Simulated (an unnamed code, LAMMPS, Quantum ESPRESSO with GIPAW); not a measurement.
# 11B and 17O NMR of a model of borate glass

Which local units give which NMR lines? A small periodic model is made and every site computed. The system is a borate glass of 42 atoms, B12Ca6O24.

**1. A classical quench**

A disordered network takes many picoseconds of dynamics to form, which is cheap only with a classical potential.

6 B2O3 and 6 CaO are placed at random in a cube, melted at 2200 K and cooled at 20 K/ps under a pair potential with partial charges, then annealed from 600 K and put through a short minimisation. The parameters are a working set for making starting structures, not a validated force field for this composition.

Contents of glass.data:

```
glass

42 atoms
3 atom types

0 8.1130 xlo xhi
0 8.1130 ylo yhi
0 8.1130 zlo zhi

Masses

1 10.810 # B
2 40.078 # Ca
3 15.999 # O

Atoms # charge

1 1 1.4175 3.6893 0.3875 5.6583
2 1 1.4175 2.0740 7.6937 0.3048
3 1 1.4175 0.1422 5.9539 6.0678
4 1 1.4175 2.5151 6.7080 6.3334
5 1 1.4175 0.3523 4.2408 2.3082
6 1 1.4175 0.4517 0.4068 6.1620
7 1 1.4175 7.9159 3.0360 6.9331
8 1 1.4175 5.2717 2.8962 3.7697
9 1 1.4175 6.5598 0.1483 5.8943
10 1 1.4175 5.8126 2.0792 7.6650
11 1 1.4175 2.5302 2.6926 1.4437
12 1 1.4175 0.3638 7.0534 2.9112
13 2 0.9450 1.3053 2.6948 2.7749
14 2 0.9450 1.9928 4.9043 0.4629
15 2 0.9450 7.0634 4.3330 4.3839
16 2 0.9450 6.8711 7.1573 1.7594
17 2 0.9450 4.7752 0.4655 8.0808
18 2 0.9450 4.5776 4.8999 6.3308
19 3 -0.9450 1.5218 0.7879 1.6947
20 3 -0.9450 3.7191 6.5900 2.7726
21 3 -0.9450 6.5276 0.2647 3.0482
22 3 -0.9450 5.4712 1.1529 4.9113
23 3 -0.9450 0.3042 6.3328 1.2280
24 3 -0.9450 1.6113 5.0665 3.5434
[... 15 lines left out ...]
40 3 -0.9450 7.5287 2.5463 3.0635
41 3 -0.9450 1.8160 7.4421 4.5142
42 3 -0.9450 3.8143 6.1253 7.8947
```

Contents of in.glass:

```
units metal
atom_style charge
boundary p p p
read_data glass.data
pair_style hybrid/overlay coul/dsf 0.25 8.0 buck 7.0 pedone 4.0
pair_coeff * * coul/dsf
pair_coeff 1 1 buck 484.4 0.35 0.0 # B-B
pair_coeff 1 1 pedone 0.0 1.0 1.0 20.0 # short-range wall
pair_coeff 1 2 pedone 0.0 1.0 1.0 20.0 # short-range wall
pair_coeff 1 3 buck 206941.81 0.124 35.0018 # B-O
pair_coeff 1 3 pedone 0.0 1.0 1.0 0.3 # short-range wall
pair_coeff 2 2 pedone 0.0 1.0 1.0 20.0 # short-range wall
pair_coeff 2 3 buck 155667.7 0.178 42.2597 # Ca-O
pair_coeff 2 3 pedone 0.0 1.0 1.0 0.3 # short-range wall
pair_coeff 3 3 buck 9022.79 0.265 85.0921 # O-O
pair_coeff 3 3 pedone 0.0 1.0 1.0 30.0 # short-range wall
neigh_modify every 1 delay 0 check yes one 4000
minimize 1e-6 1e-6 300 3000
reset_timestep 0
timestep 0.001
velocity all create 2200 2125 mom yes rot yes
thermo_style custom step temp pe press vol density
thermo 5000
fix 1 all nvt temp 2200 2200 0.1
run 20000
unfix 1
timestep 0.002
thermo 3958
dump 1 all custom 9500 quench.dump id type xs ys zs
dump_modify 1 sort id
fix 2 all nvt temp 2200 300 0.1
run 47500
unfix 2
undump 1
thermo 2500
fix 3 all nvt temp 600 300 0.1
run 15000
unfix 3

minimize 1e-10 1e-8 2000 20000
write_dump all custom final.dump id type xs ys zs modify sort id
```

Run with:

```bash
> lmp -in in.glass -log none -nocite
```

Numbers of over 12 decimals in the logs are rounded to 6 here.

Output:

```text
LAMMPS
  orthogonal box = (0 0 0) to (8.113 8.113 8.113)
  42 atoms
   Step          Temp          E_pair         E_mol          TotEng         Press
         0   0             -90.642981      0             -90.642981      760719.98
       276   0             -414.41866      0             -414.41866     -19102.897
Loop on 1 procs for 276 steps with 42 atoms
Minimization stats:
  Stopping criterion = energy tolerance
  Energy initial, next-to-last, final =
     -90.642981  -414.418384066804  -414.418663378313
   Step          Temp          PotEng         Press          Volume        Density
         0   2200          -414.41866      4218.0322      534.0039       2.3451489
      5000   1995.1461     -399.53505      34035.848      534.0039       2.3451489
     10000   2646.363      -401.4005       51697.899      534.0039       2.3451489
     15000   2055.2214     -403.64079     -67369.568      534.0039       2.3451489
     20000   2020.2254     -400.74277     -36152.415      534.0039       2.3451489
Loop on 1 procs for 20000 steps with 42 atoms
   Step          Temp          PotEng         Press          Volume        Density
     20000   2020.2254     -400.74277     -36152.415      534.0039       2.3451489
     23748   2082.9889     -401.46452     -83155.248      534.0039       2.3451489
     27706   1808.1587     -406.90072     -21729.701      534.0039       2.3451489
     31664   1749.6654     -404.80757      9220.648       534.0039       2.3451489
     35622   1888.1389     -407.34323     -30686.862      534.0039       2.3451489
     39580   1420.8396     -407.92542     -49060.989      534.0039       2.3451489
     43538   1101.4383     -408.74309     -4842.4001      534.0039       2.3451489
     47496   1001.3832     -409.98245     -8986.4686      534.0039       2.3451489
     51454   762.07866     -411.79433     -43086.026      534.0039       2.3451489
     55412   836.1004      -412.14149     -41256.391      534.0039       2.3451489
     59370   644.8362      -413.29896     -57509.729      534.0039       2.3451489
     63328   506.33137     -414.54267     -16993.201      534.0039       2.3451489
     67286   332.96146     -414.54317     -26088.449      534.0039       2.3451489
     67500   327.99729     -415.23697     -22140.084      534.0039       2.3451489
Loop on 1 procs for 47500 steps with 42 atoms
   Step          Temp          PotEng         Press          Volume        Density
     67500   327.99729     -415.23697     -22140.084      534.0039       2.3451489
     70000   472.29798     -413.49221     -26912.562      534.0039       2.3451489
     72500   599.69813     -413.96244      4059.3867      534.0039       2.3451489
     75000   395.02677     -414.28184     -51292.838      534.0039       2.3451489
     77500   391.28673     -414.10969     -57013.547      534.0039       2.3451489
     80000   311.19445     -414.49677     -39961.134      534.0039       2.3451489
     82500   379.78804     -414.68425     -57738.219      534.0039       2.3451489
Loop on 1 procs for 15000 steps with 42 atoms
   Step          Temp          PotEng         Press          Volume        Density
     82500   379.78804     -414.68425     -57738.219      534.0039       2.3451489
     82548   379.78804     -416.54989     -47321.273      534.0039       2.3451489
Loop on 1 procs for 48 steps with 42 atoms
Minimization stats:
  Stopping criterion = linesearch alpha is zero
  Energy initial, next-to-last, final =
     -414.684247142651  -416.549886217783  -416.549886217783
```

**2. Relaxing the model**

Shieldings move by ppm for hundredths of an ångström, so the atoms must first be relaxed by DFT. Cell and atoms are free.

This step: DFT, PBEsol, plane waves, PAW, scalar-relativistic, relaxation; PAW set soft_1 (unnamed code).

Contents of input.yaml:

```yaml
crystal:
  lattice:
    - [8.113, 0.0, 0.0]
    - [0.0, 8.113, 0.0]
    - [0.0, 0.0, 8.113]
  atoms:
    - { symbol: B, position: [0.788965, 0.44412, 0.993367] }
    - { symbol: B, position: [0.892906, 0.157031, 0.178372] }
    - { symbol: B, position: [0.225913, 0.530857, 0.05707] }
    - { symbol: B, position: [0.69703, 0.958106, 0.998451] }
    - { symbol: B, position: [0.722557, 0.096044, 0.478441] }
    - { symbol: B, position: [0.235011, 0.139378, 0.246153] }
    - { symbol: B, position: [0.615196, 0.678328, 0.156568] }
    - { symbol: B, position: [0.290944, 0.277142, 0.850244] }
    - { symbol: B, position: [0.914096, 0.83447, 0.543617] }
    - { symbol: B, position: [0.595509, 0.296835, 0.733589] }
    - { symbol: B, position: [0.975667, 0.591697, 0.766032] }
    - { symbol: B, position: [0.504241, 0.826595, 0.43686] }
    - { symbol: Ca, position: [0.917143, 0.188663, 0.783792] }
    - { symbol: Ca, position: [0.292952, 0.498057, 0.50257] }
    - { symbol: Ca, position: [0.540566, 0.243754, 0.146943] }
    - { symbol: Ca, position: [0.077719, 0.833505, 0.151833] }
    - { symbol: Ca, position: [0.368631, 0.898787, 0.833715] }
    - { symbol: Ca, position: [0.926926, 0.45244, 0.350748] }
    - { symbol: O, position: [0.779805, 0.170141, 0.321855] }
    - { symbol: O, position: [0.062535, 0.139073, 0.233674] }
    - { symbol: O, position: [0.42317, 0.312607, 0.743825] }
    - { symbol: O, position: [0.543542, 0.715457, 0.308768] }
    - { symbol: O, position: [0.318846, 0.253124, 0.342007] }
    - { symbol: O, position: [0.947727, 0.74306, 0.686923] }
    - { symbol: O, position: [0.861603, 0.998642, 0.553894] }
    - { symbol: O, position: [0.690418, 0.378864, 0.853747] }
    - { symbol: O, position: [0.918529, 0.754056, 0.392448] }
    - { symbol: O, position: [0.841575, 0.014786, 0.074204] }
    - { symbol: O, position: [0.910328, 0.558783, 0.922999] }
    - { symbol: O, position: [0.239922, 0.670094, 0.958141] }
    - { symbol: O, position: [0.195476, 0.138085, 0.828611] }
    - { symbol: O, position: [0.172275, 0.54928, 0.218384] }
    - { symbol: O, position: [0.60865, 0.064891, 0.899079] }
    - { symbol: O, position: [0.39653, 0.775737, 0.559474] }
    - { symbol: O, position: [0.679577, 0.523355, 0.116983] }
    - { symbol: O, position: [0.589345, 0.976478, 0.447146] }
    - { symbol: O, position: [0.871862, 0.306431, 0.076764] }
    - { symbol: O, position: [0.322908, 0.02152, 0.157585] }
    - { symbol: O, position: [0.633003, 0.804538, 0.040414] }
    - { symbol: O, position: [0.67392, 0.226037, 0.596823] }
    - { symbol: O, position: [0.04127, 0.46219, 0.67369] }
    - { symbol: O, position: [0.273134, 0.377518, 0.990794] }
  symmetry: { detect: false }
kpoints:
  mp_grid: { grid: [2, 2, 2] }
scf:
  occupations: { method: fermi_dirac, width: 0.05 }
hamiltonian:
  xc: pbesol
  pseudopotentials: { kind: paw, paw: { folder: soft_1 }, xc_functional: pbe }
output:
  forces: true
  stress: true
relax:
  f_tol: 0.04
  max_steps: 160
  escape_saddle: false
  cell: { stress_tol: 0.4, fix: [] }
```

Run with:

```bash
> dft run input.yaml --threads 4 --pin off --max-ram 14336MiB --backend cpu --events-out ev --progress --plain --runs-dir out
```

Output:

```text
Engine: dft, aarch64-unknown-linux-gnu
Pseudopotentials: kind: paw
Pseudopotential: B, paw, valence charge 3, recommended cutoff 420 eV (normal), soft_1/B.paw
Pseudopotential: Ca, paw, valence charge 10, recommended cutoff 420 eV (normal), soft_1/Ca.paw
Pseudopotential: O, paw, valence charge 6, recommended cutoff 420 eV (normal), soft_1/O.paw
Functional definition: PBEsol
  exchange = pbesol_x
  correlation = pbesol_c
Crystal: 42 atoms, lattice volume = 534.004 Å³
Basis set: ecut = 420 eV, 10395 PW (Γ), exchange–correlation on 120×120×120 points (8 copies of the dense FFT grid, shifted against one another)
Bands: 162, of which v1, the nominal top of the filled ones, is band 120 counted from 1 (119 counted from 0)
Symmetry: 1 space group operations
k-points: 8
Non-local potential: B, projectors of the file, l = 0: 2, l = 1: 2, l = 2: 1
Non-local potential: Ca, projectors of the file, l = 0: 3, l = 1: 2, l = 2: 2
Non-local potential: O, projectors of the file, l = 0: 2, l = 1: 2, l = 2: 1
PAW form: soft (Blöchl's): semilocal exchange-correlation on the pseudo side does not see the compensation charge
PAW frozen core: B, regenerated for the run's functional, and the local potential with it (the file was generated under x = pbe(κ = 0.804, μ = 0.219515), c = pbe(β = 0.066725))
PAW frozen core: Ca, regenerated for the run's functional, and the local potential with it (the file was generated under x = pbe(κ = 0.804, μ = 0.219515), c = pbe(β = 0.066725))
PAW frozen core: O, regenerated for the run's functional, and the local potential with it (the file was generated under x = pbe(κ = 0.804, μ = 0.219515), c = pbe(β = 0.066725))
PAW one-centre angular grid: B, 110 points (default); XC on 64 Gauss nodes
PAW one-centre angular grid: Ca, 110 points (default); XC on 64 Gauss nodes
PAW one-centre angular grid: O, 110 points (default); XC on 64 Gauss nodes
Initial density: superposition of atomic densities (chi_scale 0.1, normalization cell, long waves kept (reshape's long-wave potential 0.40 eV rms))
Initial wavefunctions: pseudopotential atomic-orbital guess
Functional: x = pbesol(κ = 0.804, μ = 0.123457), c = pbesol(β = 0.046)
SCF iter   1: F=—  HF=-26117.856212 eV  |F-HF|=—  |Δ(HF+E_count)|=         —  Δρ=7.41e-2  dr2=4.83e1  ethr=3.10e-3  ⟨swp⟩=10.8  Hψ=6634  notcnv=0  defer=143
preconditioner: auto → Resta (q_TF=auto, 2.388 Å⁻¹)  ε∞=4.8  [insulator: Δε(μ)=0.478 eV  Ē_g=11.430 eV  σ=0.050 eV  W_gap=0.98  n_scr=122 (ndim 8)  ℏωp=22.3 eV  f_vac=0.039  D(μ)=0.53/eV (n_scr^D=0)  ε∞_Penn≈4.8]
SCF iter   2: F=—  HF=-26105.377938 eV  |F-HF|=—  |Δ(HF+E_count)|=    1.25e1  Δρ=3.75e-2  dr2=1.33e1  ethr=3.10e-3  ⟨swp⟩=4.0  Hψ=2648  notcnv=0  defer=262
SCF iter   3: F=—  HF=-26101.157928 eV  |F-HF|=—  |Δ(HF+E_count)|=    4.22e0  Δρ=1.29e-2  dr2=1.73e0  ethr=3.10e-3  ⟨swp⟩=4.1  Hψ=3663  notcnv=0  defer=285
SCF iter   4: F=—  HF=-26100.799277 eV  |F-HF|=—  |Δ(HF+E_count)|=   3.59e-1  Δρ=8.98e-3  dr2=4.01e-1  ethr=7.21e-4  ⟨swp⟩=5.5  Hψ=2172  notcnv=0  defer=287
SCF iter   5: F=—  HF=-26100.747143 eV  |F-HF|=—  |Δ(HF+E_count)|=   5.21e-2  Δρ=2.44e-3  dr2=3.87e-2  ethr=1.67e-4  ⟨swp⟩=3.4  Hψ=2083  notcnv=0  defer=295
SCF iter   6: F=—  HF=-26100.775906 eV  |F-HF|=—  |Δ(HF+E_count)|=   2.88e-2  Δρ=1.51e-3  dr2=1.12e-2  ethr=1.61e-5  ⟨swp⟩=2.9  Hψ=1698  notcnv=0  defer=295
SCF iter   7: F=—  HF=-26100.777851 eV  |F-HF|=—  |Δ(HF+E_count)|=   1.95e-3  Δρ=4.73e-4  dr2=1.59e-3  ethr=4.66e-6  ⟨swp⟩=2.0  Hψ=1724  notcnv=0  defer=295
SCF iter   8: F=—  HF=-26100.779871 eV  |F-HF|=—  |Δ(HF+E_count)|=   2.02e-3  Δρ=2.00e-4  dr2=2.90e-4  ethr=6.63e-7  ⟨swp⟩=2.0  Hψ=1751  notcnv=0  defer=295
SCF iter   9: F=—  HF=-26100.780258 eV  |F-HF|=—  |Δ(HF+E_count)|=   3.87e-4  Δρ=1.55e-4  dr2=1.16e-4  ethr=1.21e-7  ⟨swp⟩=2.0  Hψ=1724  notcnv=0  defer=295
[...]
E_nonlocal   = 1918.007002
  E_hartree    = 5719.836657
  E_xc         = -2846.566746
  E_vxc        = -3585.508591  (∫ρ·V_xc dr)
  E_paw        = -9748.390121  (= ΣΔE_a)
  E_vpaw       = -1528.797040  (= ΣTr[D̂ρ^β])
  E_aug_tail   = 0.019140  (compensation charges beyond the density's cutoff)
  E_ewald      = -11477.317915
  E_core_change = 1.736208  (= ΣΔE_core)
  E_smearing   = -0.000000  (= −TS)
  E_closure    = -0.000000  (closes the sum)
  Σ components = -26105.641770   (vs F -26105.641770, Δ=0.00e0)
--- Forces (eV/Å), atoms counted from 1 ---
  atom   1  B     -0.00959621    -0.00932302    -0.01266597
  atom   2  B      0.02402521     0.00639245     0.00464400
  atom   3  B     -0.01337049     0.00187431    -0.00188427
  atom   4  B     -0.00939694    -0.00803202    -0.01292380
  atom   5  B     -0.00405784     0.01189961     0.00483947
  atom   6  B     -0.01161014     0.00718732    -0.00353898
  atom   7  B      0.00867577    -0.00835694     0.01038725
  atom   8  B     -0.00113387    -0.00445588     0.01208594
  atom   9  B      0.01525347    -0.00122779     0.01270213
  atom  10  B      0.03209769     0.02338765    -0.00268570
  atom  11  B     -0.00660783     0.00205608    -0.00598057
  atom  12  B     -0.00281963    -0.00106210    -0.00471540
  atom  13  Ca     0.00477185    -0.01107722    -0.00132864
  atom  14  Ca     0.00782971    -0.00629362    -0.00136303
[...]
atom  38  O      0.00482625     0.00089393    -0.01304528
  atom  39  O     -0.00012943    -0.00375459     0.00281434
  atom  40  O     -0.00518426    -0.00569093     0.00758512
  atom  41  O      0.00287053     0.00641337    -0.00000893
  atom  42  O     -0.00808707    -0.00236172     0.00263716
  max |Σ_I F_I| component: 3.61e-5 eV/Å
--- Stress (GPa, compression-positive) ---
        0.042153      -0.073199       0.070684
       -0.073201      -0.265066      -0.029933
        0.070680      -0.029933      -0.333169
  P = ⅓ Tr σ = -0.1854 GPa (-1.854 kbar)
--- Relaxed structure (13 steps of the walk, 11 accepted, 1 SCFs on fresh bases) ---
  F+E_penalty+E_count = -26105.64176962 eV   max|allowed force component| = 3.210e-2 eV/Å   (the final SCF, on the basis selected at the relaxed cell)
  cell:  # Å, volume = 471.5186 Å³
    - [8.304786, -0.222300, 0.179428]
    - [-0.222300, 7.646043, -0.131159]
    - [0.179428, -0.131159, 7.437387]
  atoms:
    - { symbol: B, position: [0.801975, 0.448579, 1.000144] }
    - { symbol: B, position: [0.890485, 0.148270, 0.153779] }
    - { symbol: B, position: [0.246177, 0.539373, 0.056298] }
    - { symbol: B, position: [0.702316, 0.940181, 1.006475] }
    - { symbol: B, position: [0.717618, 0.086944, 0.461604] }
    - { symbol: B, position: [0.199971, 0.136287, 0.248529] }
    - { symbol: B, position: [0.646661, 0.662297, 0.209829] }
    - { symbol: B, position: [0.328305, 0.301032, 0.834111] }
    - { symbol: B, position: [0.901138, 0.828525, 0.531483] }
    - { symbol: B, position: [0.619023, 0.321944, 0.720334] }
    - { symbol: B, position: [0.969404, 0.609158, 0.754808] }
    - { symbol: B, position: [0.492367, 0.825680, 0.463943] }
    - { symbol: Ca, position: [0.951129, 0.184922, 0.764918] }
    - { symbol: Ca, position: [0.288674, 0.506302, 0.501786] }
    - { symbol: Ca, position: [0.503878, 0.209836, 0.174298] }
    - { symbol: Ca, position: [0.053958, 0.803464, 0.134265] }
    - { symbol: Ca, position: [0.349188, 0.918541, 0.840348] }
    - { symbol: Ca, position: [0.922190, 0.432828, 0.360242] }
    - { symbol: O, position: [0.752523, 0.156665, 0.280751] }
    - { symbol: O, position: [0.030233, 0.138639, 0.262051] }
    - { symbol: O, position: [0.453989, 0.334634, 0.700856] }
    - { symbol: O, position: [0.551890, 0.676252, 0.366780] }
    - { symbol: O, position: [0.287941, 0.246412, 0.356299] }
    - { symbol: O, position: [0.966992, 0.780602, 0.692012] }
    - { symbol: O, position: [0.842868, 0.995446, 0.546506] }
    - { symbol: O, position: [0.684090, 0.385152, 0.873628] }
    - { symbol: O, position: [0.896785, 0.727407, 0.381351] }
    - { symbol: O, position: [0.867747, -0.00333849, 0.022961] }
    - { symbol: O, position: [0.901693, 0.595043, 0.929351] }
    - { symbol: O, position: [0.234748, 0.664844, 0.933796] }
    - { symbol: O, position: [0.215563, 0.177438, 0.794676] }
    - { symbol: O, position: [0.176328, 0.554798, 0.226499] }
[...]
- { symbol: O, position: [0.269590, 0.014271, 0.133952] }
    - { symbol: O, position: [0.649786, 0.786866, 0.085270] }
    - { symbol: O, position: [0.715049, 0.256755, 0.580097] }
    - { symbol: O, position: [0.019579, 0.472238, 0.648148] }
    - { symbol: O, position: [0.335523, 0.389345, 1.001974] }
[key lines of the parts left out:]
SCF converged after 5 iterations
Free energy (F): -26105.641770 eV
Fermi energy:    7.063968 eV
```

The job ended after 3.2 min (4 threads of Arm Neoverse V1, shared host; peak memory 2.1 GiB).

Relaxation path:

```csv
step,energy less that of the first step (eV),largest force component (eV/Å),pressure (GPa),volume (Å³)
1,0.0000,2.9444,-9.75,534.00
2,-3.1862,1.3937,-1.66,488.61
3,-3.8535,0.9629,1.72,474.88
4,-4.4499,0.5769,1.07,472.24
5,-4.6648,0.6296,-0.78,473.76
6,-4.8153,0.4530,0.07,474.02
7,-4.8146,0.4332,0.57,467.89
8,-4.8634,0.3628,0.10,472.86
9,-4.8736,0.2595,0.04,470.92
10,-4.8684,0.1866,-0.07,471.96
11,-4.8953,0.0850,0.05,471.92
12,-4.8980,0.0513,-0.07,472.07
13,-4.9013,0.0299,0.02,471.52
14*,-4.8618,0.0321,-0.19,471.52
```

Relaxation steps marked * repeat the geometry before them on a plane-wave basis chosen anew for their cell, so energy and pressure can jump there. Relaxation steps 7, 10 were tried and not accepted.

```csv
cell as run,before,after,change
a (Å),8.113,8.310,+2.4 %
b (Å),8.113,7.650,-5.7 %
c (Å),8.113,7.441,-8.3 %
α (°),90.00,92.03,+2.3 %
β (°),90.00,87.35,-2.9 %
γ (°),90.00,93.22,+3.6 %
volume (Å³/atom),12.71,11.23,-11.7 %
```

The atoms that moved most (Å, as changes of fractional coordinates times the final cell):

```csv
atom,dx,dy,dz,length
O22,0.088,-0.309,0.438,0.543
O42,0.518,0.075,0.093,0.531
O35,0.260,-0.187,0.409,0.519
B7,0.274,-0.137,0.404,0.507
O38,-0.445,-0.040,-0.184,0.484
O28,0.212,-0.138,-0.374,0.452
Ca15,-0.292,-0.255,0.201,0.437
O21,0.243,0.167,-0.317,0.433
```

(Continued in part 2 of 3.)

[Banner, clock, file and message-heading lines were taken out of the pw.x and gipaw.x logs.]

[Logs are printed without paths, hosts, clocks, repeated set-up lines and the standing remarks that a program may print on its own settings, such as how far it seeks lower states.]

[Hosts, paths, dates, database ids (printed as entryN), source tags and the programs' standing remarks are cut or masked in the printed files.]

[Where a shifted k mesh is named, it is that of the shielding runs; field gradients and relaxations by the unnamed code can have run on the unshifted mesh.]

[This study's Quantum ESPRESSO runs used a patched development version (8.0dev).]
